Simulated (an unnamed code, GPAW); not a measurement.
# A 6-layer slab of Ag(111): converging a work function

How do cutoff, mesh, smearing and the dipole layer change the work function of a 6-layer slab of Ag(111)?

Method: unnamed-code plane waves; slab in vacuum with a dipole correction, relaxation, in the first sound run; inputs show where later runs differ, in GPAW 26.7.0 and the unnamed code.

This is a report of a sequence of runs, with most program output left out.

## 1. Starting point

The cell holds 6 atoms: 6 Ag. Its edges and angles: a = 2.892 Å, b = 2.892 Å, c = 25.807 Å, α = 90.0°, β = 90.0°, γ = 60.0°. Vacuum lies along c.

## 2. Relaxation

Forces are removed first; all later runs use this geometry. The lowest 3 atoms are held at bulk positions and keep their forces.

The input, input.yaml:

```yaml
crystal:
  lattice:
    - [2.8920667351, 0.0, 0.0]
    - [1.4460333675, 2.504603262, 0.0]
    - [0.0, 0.0, 25.8068130049]
  atoms:
    - { symbol: Ag, position: [0.3333333333, 0.3333333333, 0.2712462015] }
    - { symbol: Ag, position: [0.6666666667, 0.6666666667, 0.3627477209] }
    - { symbol: Ag, position: [0.0, 0.0, 0.4542492403] }
    - { symbol: Ag, position: [0.3333333333, 0.3333333333, 0.5457507597] }
    - { symbol: Ag, position: [0.6666666667, 0.6666666667, 0.6372522791] }
    - { symbol: Ag, position: [0.0, 0.0, 0.7287537985] }
kpoints:
  mp_grid: { grid: [12, 12, 1] }
hamiltonian:
  xc: pbe
scf:
  occupations: { method: fermi_dirac, width: 0.1 }
efield:
  axis: 3
  dipole_correction: true
  ramp_width: 0.05
relax:
  f_tol: 0.02
  max_steps: 60
  constraints: [{ sites: [0, 1, 2] }]
output:
  write_potential: true
  write_density: true
  volumetric_format: npy
```

Started as:

```console
$ dft run input.yaml --threads 4 --pin off --max-ram 8192MiB --backend cpu --events-out ev --progress --plain --runs-dir out
```

Wall time 13 s (4 threads of Arm Neoverse V2, shared host); peak memory 0.53 GiB.

Relaxation path:

```
step  energy less that of the first step (eV)  largest force component (eV/Å)
   1                                   0.0000                          0.1363
   2                                  -0.0064                          0.0479
   3                                  -0.0081                          0.0033
```

The run keeps the 6 symmetry operations that it works with, so distortions that break them were not tested.

The atoms that moved most (Å):

```
atom     dx     dy     dz  length
 Ag6  0.000  0.000  0.127   0.127
 Ag5  0.000  0.000  0.078   0.078
 Ag4  0.000  0.000  0.041   0.041
```

The relaxed structure:

```xyz
6
Lattice="2.8921 0.0000 0.0000 1.4460 2.5046 0.0000 0.0000 0.0000 25.8068" Properties=species:S:1:pos:R:3
Ag    1.4460    0.8349    7.0000
Ag    2.8921    1.6697    9.3614
Ag    0.0000    0.0000   11.7227
Ag    1.4460    0.8349   14.1251
Ag    2.8921    1.6697   16.5235
Ag    0.0000    0.0000   18.9336
```

This step gave:

| Property | Result |
| --- | --- |
| free energy | -45542.6251 eV |
| smearing term TS | 0.06653 eV |
| symmetry operations | 6 |
| upper work function | 4.431 eV |
| lower work function | 4.403 eV |
| dipole along the normal | -0.001100 e·Å |
| dipole field | -0.001065 V/Å |
| vacuum level above | 11.98 eV |
| vacuum level below | 11.95 eV |

Electrostatic potential energy of an electron (with the applied field's), less the Fermi level, planar mean against z:

z (Å), electrostatic potential energy of an electron (with the applied field's), less the Fermi level, planar mean (eV) and a bar from the least value:
```
      0.0        4.4 ##############################
      0.5        4.4 ##############################
      1.0        4.4 ##############################
      1.5        4.4 ##############################
      2.0        4.4 ##############################
      2.5        4.4 ##############################
      3.0        4.4 ##############################
      3.5        4.4 ##############################
      4.0        4.4 ##############################
      4.5        4.3 ##############################
      5.0        4.1 #############################
      5.5        3.4 ############################
      6.0        0.7 #######################
      6.5       -7.7 #########
      7.0      -12.5 
      7.5       -7.7 #########
      8.0        0.0 ######################
      8.5       -1.7 ###################
      9.0      -10.0 #####
      9.5      -12.2 #
     10.0       -5.3 #############
     10.5        0.6 #######################
     11.0       -3.8 ###############
     11.5      -11.5 ##
     12.0      -10.9 ###
     12.5       -2.8 #################
     13.0        0.8 ########################
     13.5       -5.5 ############
     14.0      -12.2 #
     14.5       -9.7 #####
     15.0       -1.3 ####################
     15.5        0.3 #######################
     16.0       -7.4 #########
     16.5      -12.6 
     17.0       -8.2 ########
     17.5       -0.1 ######################
     18.0       -0.6 #####################
     18.5       -8.8 #######
     19.0      -12.3 
     19.5       -6.5 ###########
     20.0        1.4 #########################
     20.5        3.6 #############################
     21.0        4.2 ##############################
     21.5        4.4 ##############################
     22.0        4.4 ##############################
     22.5        4.4 ##############################
     23.0        4.4 ##############################
     23.5        4.4 ##############################
     24.0        4.4 ##############################
     24.5        4.4 ##############################
     25.0        4.4 ##############################
     25.5        4.4 ##############################
```

The valence density, planar mean oscillates, so the rows of the table below give means over windows of 2.44 Å about each position, cut where the curve ends. Its maxima inside the range that stand out by 2 % of the span (Å: e/Å³): 7.0: 2.61, 9.3: 2.60, 11.8: 2.61, 14.2: 2.58, 16.5: 2.61, 18.9: 2.62. Its minima: 8.2: 0.190, 10.6: 0.196, 12.9: 0.181, 15.3: 0.182, 17.8: 0.179.

The valence density, planar mean by z; means over each step:

z (Å), valence density, planar mean (e/Å³) and a bar:
```
     1.22       0.00 
     3.66       0.00 
     6.10       0.84 ######################
     8.54       1.13 ##############################
    10.98       1.12 ##############################
    13.42       1.09 #############################
    15.86       1.09 #############################
    18.30       1.08 #############################
    20.74       0.09 ##
    23.18       0.00
```

The relaxation lowered the energy of the cell by 0.00809 eV.

## 3. Plane waves, PBE

With the geometry fixed, the planar mean of the potential gives the vacuum level on each side.

This step: GPAW, PAW setups; slab in vacuum (GPAW 26.7.0).

The input, run.py:

```python
import json
import numpy as np
from ase import Atoms
from gpaw import GPAW, PW

slab = Atoms(
    ['Ag', 'Ag', 'Ag', 'Ag', 'Ag', 'Ag'],
    positions=[
        [1.44603, 0.83487, 7.00000],
        [2.89207, 1.66974, 9.36136],
        [0.00000, 0.00000, 11.72273],
        [1.44603, 0.83487, 14.12512],
        [2.89207, 1.66974, 16.52347],
        [0.00000, -0.00000, 18.93363]],
    cell=[[2.89207, 0.0, 0.0], [1.44603, 2.5046, 0.0], [0.0, 0.0, 25.80681]],
    pbc=[True, True, False])

slab.calc = GPAW(mode=PW(400), xc='PBE', kpts={'size': (12, 12, 1), 'gamma': True},
                 occupations={'name': 'fermi-dirac', 'width': 0.1}, nbands='140%',
                 convergence={'density': 1e-05}, maxiter=200,
                 poissonsolver={'dipolelayer': 'xy'},
                 symmetry={'tolerance': 1e-3}, txt='slab.txt')
result = {}
energy = slab.get_potential_energy()
fermi = slab.calc.get_fermi_level()
v = slab.calc.get_electrostatic_potential().mean((0, 1)) - fermi
n = slab.calc.get_pseudo_density().mean((0, 1))
L = slab.cell[2, 2]
z = np.arange(len(v)) * L / len(v)
low, high = slab.positions[:, 2].min(), slab.positions[:, 2].max()
below, above = np.interp([low - 4.8, high + 4.8], z, v)
slopes = [np.interp(x, z, np.gradient(v, z)) for x in (low - 4.8, high + 4.8)]
eps = np.array([[slab.calc.get_eigenvalues(k, s) for k in range(len(slab.calc.get_ibz_k_points()))]
                for s in range(slab.calc.get_number_of_spins())]) - fermi
top, bottom = eps[eps < 0].max(), eps[eps > 0].min()
dipole = slab.get_dipole_moment()[2]
print(f'energy {energy:.4f} eV, Fermi level {fermi:.4f} eV, dipole {dipole:.5f} e A')
print(f'potential 4.8 A off the faces, from the Fermi level: lower {below:.4f} eV, upper {above:.4f} eV')
print(f'slope of the potential there: lower {slopes[0]:.5f}, upper {slopes[1]:.5f} eV/A')
print(f'nearest levels on the mesh: {top:.4f} and {bottom:.4f} eV')
print('magnetic moment', round(slab.get_magnetic_moment(), 3))
result.update(energy=energy, fermi=fermi, dipole=dipole, below=below, above=above, slopes=slopes, edges=[top, bottom],
              z=z.tolist(), v=v.tolist(), n=n.tolist(), positions=slab.positions.tolist(),
              forces=slab.get_forces(apply_constraint=False).tolist(), moments=slab.get_magnetic_moments().tolist())
json.dump(result, open('result.json', 'w'))
```

Started as:

```console
$ OMP_NUM_THREADS=1 OPENBLAS_NUM_THREADS=1 python run.py
```

This step gave:

```
dipole along the normal                    : -9.49e-4 e·Å
levels nearest the Fermi level on the mesh : -0.06046, 0.01979 eV from the Fermi level
upper work function                        : 4.440 eV
lower work function                        : 4.413 eV
```

The electrostatic potential energy of an electron (without an applied field's), less the Fermi level, planar mean oscillates, so the rows of the table below give means over windows of 2.37 Å about each position, cut where the curve ends. Its maxima inside the range that stand out by 2 % of the span (Å: eV): 8.2: 0.714, 10.5: 0.752, 12.9: 0.985, 15.4: 0.910, 17.7: 0.982. Its minima: 7.0: -20.7, 9.4: -20.8, 11.7: -20.8, 14.1: -20.7, 16.6: -20.7, 18.9: -20.7.

The electrostatic potential energy of an electron (without an applied field's), less the Fermi level, planar mean by z; means over each step:

z (Å), electrostatic potential energy of an electron (without an applied field's), less the Fermi level, planar mean (eV) and a bar from the least value:
```
     1.19        4.4 ##############################
     3.56        4.4 ##############################
     5.93       -3.2 ############
     8.29       -8.3 
    10.67       -8.3 
    13.04       -7.8 #
    15.41       -7.9 #
    17.77       -7.8 #
    20.14       -1.8 ###############
    22.52        4.4 ##############################
    24.89        4.4 ##############################
```

Table of pseudo valence density, planar mean by z:

```
z (Å)  pseudo valence density, planar mean (e/Å³)
  3.5                                      2.3e-4
  4.0                                      7.8e-4
  4.5                                     0.00266
  5.0                                     0.00977
  5.5                                      0.0371
  6.0                                       0.162
  6.5                                       0.897
  7.0                                        2.43
  7.5                                       0.894
  8.0                                       0.231
  8.5                                       0.308
  9.0                                        1.40
  9.5                                        2.29
 10.0                                       0.588
 10.5                                       0.201
 11.0                                       0.441
 11.5                                        1.96
 12.0                                        1.73
 12.5                                       0.368
 13.0                                       0.197
 13.5                                       0.593
 14.0                                        2.33
 14.5                                        1.36
 15.0                                       0.294
 15.5                                       0.213
 16.0                                       0.854
 16.5                                        2.46
 17.0                                       0.948
 17.5                                       0.233
 18.0                                       0.257
 18.5                                        1.09
 19.0                                        2.40
 19.5                                       0.726
 20.0                                       0.128
 20.5                                      0.0308
 21.0                                     0.00828
 21.5                                     0.00225
 22.0                                      6.6e-4
 22.5                                      1.9e-4
```

Force by atom:

```
atom  x (eV/Å)  y (eV/Å)  z (eV/Å)   size
 Ag1     0.000     0.000    -0.136  0.136
 Ag2     0.000     0.000     0.021  0.021
 Ag3     0.000     0.000     0.114  0.114
 Ag4     0.000     0.000    -0.003  0.003
 Ag5     0.000     0.000     0.001  0.001
 Ag6     0.000     0.000     0.003  0.003
```

The potential is flat to 7.9e-4 eV/Å where it is read, so the vacuum is wide enough. The geometry is the other program's minimum; here the largest force on a free atom is 0.0032 eV/Å.

## 4. Cutoff 200

The cutoff limits how sharply the smooth valence waves can vary, which tells mostly near the atoms.

run.py: that of step 3 with these lines changed.

```diff
@@ -17,3 +17,3 @@
 
-slab.calc = GPAW(mode=PW(400), xc='PBE', kpts={'size': (12, 12, 1), 'gamma': True},
+slab.calc = GPAW(mode=PW(200), xc='PBE', kpts={'size': (12, 12, 1), 'gamma': True},
                  occupations={'name': 'fermi-dirac', 'width': 0.1}, nbands='140%',
```

The run finished. A setting was moved off its sound value on purpose, so it serves as a test and not as the result.

The fault put into the input: a cutoff under that of the base run: the energy of the cell lies 4.0 eV from the base value (ecut = 200).

Side by side:

```
                quantity  this run  sound run  difference
upper work function (eV)    4.4679     4.4404      0.0275
lower work function (eV)    4.4553     4.4130      0.0423
```

The two runs differ clearly in the lower work function: 4.46 eV against 4.41 eV.

## 5. Cutoff 300

run.py: that of step 4 with these lines changed.

```diff
@@ -17,3 +17,3 @@
 
-slab.calc = GPAW(mode=PW(200), xc='PBE', kpts={'size': (12, 12, 1), 'gamma': True},
+slab.calc = GPAW(mode=PW(300), xc='PBE', kpts={'size': (12, 12, 1), 'gamma': True},
                  occupations={'name': 'fermi-dirac', 'width': 0.1}, nbands='140%',
```

The run finished. A setting was moved off its sound value on purpose, so it serves as a test and not as the result.

The fault put into the input: a cutoff under that of the base run: the energy of the cell lies 1.3 eV from the base value (ecut = 300).

Side by side:

```
                quantity  this run  sound run  difference
upper work function (eV)    4.4558     4.4404      0.0154
lower work function (eV)    4.4287     4.4130      0.0157
```

## 6. Cutoff 700: ecut = 700

run.py: that of step 5 with these lines changed.

```diff
@@ -17,3 +17,3 @@
 
-slab.calc = GPAW(mode=PW(300), xc='PBE', kpts={'size': (12, 12, 1), 'gamma': True},
+slab.calc = GPAW(mode=PW(700), xc='PBE', kpts={'size': (12, 12, 1), 'gamma': True},
                  occupations={'name': 'fermi-dirac', 'width': 0.1}, nbands='140%',
```

Numbers from this step:

| Property | Result |
| --- | --- |
| dipole along the normal | -0.001024 e·Å |
| levels nearest the Fermi level on the mesh | -0.06062, 0.01966 eV from the Fermi level |
| upper work function | 4.438 eV |
| lower work function | 4.411 eV |

The electrostatic potential energy of an electron (without an applied field's), less the Fermi level, planar mean oscillates, so the rows of the table below give means over windows of 2.42 Å about each position, cut where the curve ends. Its maxima inside the range that stand out by 2 % of the span (Å: eV): 8.1: 0.700, 10.6: 0.744, 12.9: 0.986, 15.3: 0.955, 17.7: 0.983. Its minima: 7.0: -20.7, 9.4: -20.8, 11.7: -20.7, 14.1: -20.8, 16.5: -20.8, 19.0: -20.7.

Electrostatic potential energy of an electron (without an applied field's), less the Fermi level, planar mean against z; means over each step:

z (Å), electrostatic potential energy of an electron (without an applied field's), less the Fermi level, planar mean (eV) and a bar from the least value:
```
     1.21        4.4 ##############################
     3.63        4.4 ##############################
     6.05       -4.5 #########
     8.47       -8.4 
    10.89       -8.4 
    13.31       -8.0 #
    15.73       -8.1 #
    18.15       -8.0 #
    20.57        1.9 ########################
    22.99        4.4 ##############################
    25.41        4.4 ##############################
```

The pseudo valence density, planar mean oscillates, so the rows of the table below give means over windows of 2.42 Å about each position, cut where the curve ends. Its maxima inside the range that stand out by 2 % of the span (Å: e/Å³): 6.9: 2.52, 9.4: 2.58, 11.8: 2.54, 14.2: 2.51, 16.5: 2.51, 18.9: 2.52. Its minima: 8.2: 0.192, 10.5: 0.196, 12.9: 0.182, 15.3: 0.183, 17.7: 0.178.

The pseudo valence density, planar mean by z; means over each step:

```
z (Å)  pseudo valence density, planar mean (e/Å³)
 1.21                                      2.7e-6
 3.63                                     0.00104
 6.05                                       0.727
 8.47                                        1.01
10.89                                        1.00
13.31                                       0.979
15.73                                       0.981
18.15                                       0.974
20.57                                       0.140
22.99                                      1.9e-4
```

Force by atom:

```
atom  x (eV/Å)  y (eV/Å)  z (eV/Å)   size
 Ag1     0.000     0.000    -0.130  0.130
 Ag2     0.000     0.000     0.020  0.020
 Ag3     0.000     0.000     0.114  0.114
 Ag4     0.000     0.000    -0.002  0.002
 Ag5     0.000     0.000     0.002  0.002
 Ag6     0.000     0.000     0.001  0.001
```

The upper face's work function is 4.438 eV, against 4.440 eV in the first plane-wave PBE run at this geometry.

## 7. K mesh 4×4

The mesh in the plane samples the bands: a metal's Fermi level needs it dense, and band edges must lie on it.

run.py: that of step 6 with these lines changed.

```diff
@@ -17,3 +17,3 @@
 
-slab.calc = GPAW(mode=PW(700), xc='PBE', kpts={'size': (12, 12, 1), 'gamma': True},
+slab.calc = GPAW(mode=PW(400), xc='PBE', kpts={'size': (4, 4, 1), 'gamma': True},
                  occupations={'name': 'fermi-dirac', 'width': 0.1}, nbands='140%',
```

The run finished with changed settings (kpts = [4, 4]); it serves as a test.

The two runs compared:

```
                quantity  this run  sound run  difference
upper work function (eV)    4.7210     4.4404       0.281
lower work function (eV)    4.6969     4.4130       0.284
```

The two runs differ clearly in the lower work function: 4.70 eV against 4.41 eV.

## 8. K mesh 7×7

run.py: that of step 7 with these lines changed.

```diff
@@ -17,3 +17,3 @@
 
-slab.calc = GPAW(mode=PW(400), xc='PBE', kpts={'size': (4, 4, 1), 'gamma': True},
+slab.calc = GPAW(mode=PW(400), xc='PBE', kpts={'size': (7, 7, 1), 'gamma': True},
                  occupations={'name': 'fermi-dirac', 'width': 0.1}, nbands='140%',
```

The run finished with changed settings (kpts = [7, 7]); it serves as a test.

The two runs compared:

```
                quantity  this run  sound run  difference
upper work function (eV)    4.4120     4.4404     -0.0284
lower work function (eV)    4.3872     4.4130     -0.0258
```

## 9. K mesh 18×18: kpts = [18, 18]

run.py: that of step 8 with these lines changed.

```diff
@@ -17,3 +17,3 @@
 
-slab.calc = GPAW(mode=PW(400), xc='PBE', kpts={'size': (7, 7, 1), 'gamma': True},
+slab.calc = GPAW(mode=PW(400), xc='PBE', kpts={'size': (18, 18, 1), 'gamma': True},
                  occupations={'name': 'fermi-dirac', 'width': 0.1}, nbands='140%',
```

Numbers from this step:

```
dipole along the normal                    : -0.001034 e·Å
levels nearest the Fermi level on the mesh : -0.01614, 0.07838 eV from the Fermi level
upper work function                        : 4.510 eV
lower work function                        : 4.480 eV
```

The upper face's work function is 4.510 eV, against 4.440 eV in the first plane-wave PBE run at this geometry.

(Part 1 of 2 ends here.)

[Logs are printed without paths, hosts, clocks, repeated set-up lines and the standing remarks that a program may print on its own settings, such as how far it seeks lower states.]

[Hosts, paths, dates, database ids (printed as entryN), source tags and the programs' standing remarks are cut or masked in the printed files.]
